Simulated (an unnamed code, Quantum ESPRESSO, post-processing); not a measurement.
# 1T-SrI2, 1 layer in an electric field, part 2 of 2

How does 1T-SrI2, 1 layer respond to a gate-like field without added charge?

Quantum ESPRESSO 7.5; plane-wave DFT, PBE, GBRV ultrasoft pseudopotentials; geometry and cross-check by the unnamed code with PAW datasets.

So far. Step 13 (Bands along a path: field 0.4 V/Å): Along this path the valence top lies at Γ and the conduction bottom at M. Step 14 (Density by pp.x): The density integrates to 24.000 electrons, as the 24 of the input ask.

**17. Polarisability from the dipole between 0 and 0.1 V/A**

Read from the output:

| Property | Result |
| --- | --- |
| change of slope in the vacuum | 0.10000 eV/Å |
| polarisability a cell | 7.948 Å³ |
| sheet polarisability 4πα/A | 4.933 Å |

Change of the potential energy, second field less first against z:

z (Å), change of the potential energy, second field less first (eV) and a bar from the least value:
```
      0.0     -0.399 #######
      0.5     -0.748 
      1.0     -0.698 #
      1.5     -0.648 ##
      2.0     -0.598 ###
      2.5     -0.548 ####
      3.0     -0.498 #####
      3.5     -0.448 ######
      4.0     -0.398 #######
      4.5     -0.348 ########
      5.0     -0.298 #########
      5.5     -0.249 ##########
      6.0     -0.200 ###########
      6.5     -0.152 ############
      7.0     -0.109 #############
      7.5     -0.075 ##############
      8.0     -0.054 ##############
      8.5     -0.043 ###############
      9.0     -0.035 ###############
      9.5     -0.027 ###############
     10.0     -0.015 ###############
     10.5      0.001 ###############
     11.0      0.017 ################
     11.5      0.028 ################
     12.0      0.036 ################
     12.5      0.044 ################
     13.0      0.057 #################
     13.5      0.080 #################
     14.0      0.117 ##################
     14.5      0.161 ###################
     15.0      0.209 ####################
     15.5      0.259 #####################
     16.0      0.308 ######################
     16.5      0.358 #######################
     17.0      0.408 ########################
     17.5      0.458 #########################
     18.0      0.508 ##########################
     18.5      0.558 ###########################
     19.0      0.608 ############################
     19.5      0.658 #############################
     20.0      0.708 ##############################
     20.5      0.348 #######################
```

**18. Dipole against field**

The dipole along the normal, dipole moment by applied field:

```tsv
applied field (V/Å)	dipole along the normal, dipole moment (e·Å)
0.000	0
0.100	0.0552
0.200	0.110
0.400	0.221
```

**19. Cross-check with the unnamed code: field 0.1 V/Å**

As a check, the same structure is run in the unnamed code.

Level of this step: plane-wave DFT, PBE, unnamed-code PAW (unnamed code).

input.yaml reads:

```yaml
crystal:
  lattice:
    - [4.8349868152, 0.0, 0.0]
    - [-2.4174934076, 4.1872214089, 0.0]
    - [0.0, 0.0, 20.9123622117]
  atoms:
    - { symbol: I, position: [0.6666666667, 0.3333333333, 0.414486426] }
    - { symbol: Sr, position: [0.0, 0.0, 0.5000000293] }
    - { symbol: I, position: [0.3333333333, 0.6666666667, 0.5855135448] }
kpoints:
  mp_grid: { grid: [6, 6, 1] }
hamiltonian:
  xc: pbe
scf:
  occupations: { method: fermi_dirac, width: 0.054 }
  convergence: { dr2_threshold: 1.0e-09 }
efield:
  axis: 3
  dipole_correction: true
  ramp_position: 0.97
  ramp_width: 0.04
  amplitude: 0.1
output:
  write_potential: true
  write_density: true
  volumetric_format: npy
```

Run with:

```console
$ dft run input.yaml --threads 4 --pin off --max-ram 8192MiB --backend cpu --events-out ev --progress --plain --runs-dir out
```

Wall time 3 s (4 threads of Arm Neoverse V2, shared host); peak memory 0.62 GiB.

Read from the output:

```
free energy             : -18575.2229 eV
Fermi energy            : -1.377 eV
gap by band count       : 4.348 eV
dipole along the normal : 0.05518 e·Å
```

At 0.1 V/Å the unnamed code's dipole is 0.0552 e Å against 0.0552 from pw.x.

**20. The same in the unnamed code: field -0.1 V/Å**

input.yaml is the input of step 19 with these lines changed:

```diff
@@ -21,3 +21,3 @@
   ramp_width: 0.04
-  amplitude: 0.1
+  amplitude: -0.1
 output:
```

It took 2.9 s on 4 threads; peak memory 0.63 GiB.

This step gave:

- Fermi energy: -1.409 eV
- dipole along the normal: -0.05520 e·Å

**21. Dipole against field, the unnamed code**

Dipole along the normal, dipole moment against applied field:

```tsv
applied field (V/Å)	dipole along the normal, dipole moment (e·Å)
-0.1000	-0.0552
0.0000	-3.3e-6
0.1000	0.0552
```

**22. Ground state, with eopreg = 0.01**

A sensitivity test on the input.

Level of this step: plane-wave DFT, PBE, GBRV ultrasoft pseudopotentials (Quantum ESPRESSO 7.5).

f1.w0.in reads:

```
&control
  prefix = 'f1.w0'
  outdir = './out'
  pseudo_dir = './pseudo'
  calculation = 'scf'
  tprnfor = .true.
  tefield = .true.
  dipfield = .true.
/
&system
  ibrav = 0
  nat = 3
  ntyp = 2
  ecutwfc = 40
  ecutrho = 200
  occupations = 'smearing'
  smearing = 'fd'
  degauss = 0.004
  edir = 3
  emaxpos = 0.97
  eopreg = 0.01
  eamp = 0.00194469
/
&electrons
  conv_thr = 1e-09
  mixing_beta = 0.4
  electron_maxstep = 120
  mixing_mode = 'plain'
/
ATOMIC_SPECIES
  I   126.9045  i_pbe_v1.uspp.F.UPF
  Sr  87.6200  sr_pbe_v1.uspp.F.UPF
CELL_PARAMETERS angstrom
  4.83498681517609 -0.00000000000000 0.00000000000000
  -2.41749340758804 4.18722140890531 -0.00000000000000
  0.00000000000000 0.00000000000000 20.91236221170000
ATOMIC_POSITIONS crystal
  I   0.666666666667 0.333333333333 0.414486425974
  Sr  0.000000000000 0.000000000000 0.500000029261
  I   0.333333333333 0.666666666667 0.585513544764
K_POINTS automatic
  6 6 1 0 0 0
```

Run with:

```console
$ OMP_NUM_THREADS=1 mpirun -n 4 pw.x -nk 2 -in f1.w0.in > f1.w0.out
```

Beside the run it was changed from:

```tsv
quantity	this run	unchanged run	difference
dipole along the normal (e·Å)	0.05517	0.05519	-2.1e-5
free energy (eV)	-2746.017	-2746.017	0
SCF iterations	11	8
```

The free energy moves by +0 meV an atom.

This run starts from superposed atoms, the unchanged one from a saved density, so their iteration counts don't compare.

The physical values in this table stay within 0.05 %.

**23. The arithmetic**

α = Δp/E = (0.05519 − (0.00000)) e Å / 0.1 V/Å = 0.5519 e Å²/V; times e/(4πε₀) = 14.40 V Å this is 7.947 Å³. With A = 20.245 Å², 4πα/A = 4.933 Å.

**24. Results**

- polarisability along the normal, a cell: 7.95 Å³
- sheet polarisability 4πα/A: 4.93 Å
- dipole without a field: 0 e·Å
- Kohn-Sham ionisation potential, upper face: 6.90 eV
- gap along the path at 0 V/Å: 4.35 eV
- gap along the path at 0.2 V/Å: 4.34 eV
- gap along the path at 0.4 V/Å: 4.31 eV

What this shows: The sheet answers a field with a polarisability of 7.95 Å³ a cell, or 4πα/A = 4.93 Å (PBE, GBRV ultrasoft). In pw.x the dipole follows the field linearly over the range tried. A perfect conductor 4.93 Å thick would screen alike; the outer atoms lie 3.58 Å apart. At 0.1 V/Å the sheet takes 0.493 eV off the potential drop. At 0.2 V/Å the gap along the path goes from 4.35 to 4.34 eV. Quantum ESPRESSO and the unnamed code give 7.948 and 7.947 Å³ for the polarisability (pw.x from 0 and 0.1 V/Å, the unnamed code from ±0.1 V/Å), which agree. The ions stay at their zero-field places, so this is the electrons' response alone. Semilocal gaps are too small, and in strong fields empty levels can belong to the vacuum. Spin-orbit coupling is left out; depending on the atoms that carry the levels of interest, it can split and shift them by tens to hundreds of meV.

[Logs are printed without paths, hosts, clocks, repeated set-up lines and the standing remarks that a program may print on its own settings, such as how far it seeks lower states.]

[Hosts, paths, dates, database ids (printed as entryN), source tags and the programs' standing remarks are cut or masked in the printed files.]

[Maps of the electrostatic potential energy from the unnamed code leave out the sawtooth potential of an applied field or a dipole correction, so their vacuum need not be flat; planar profiles and work functions include it.]
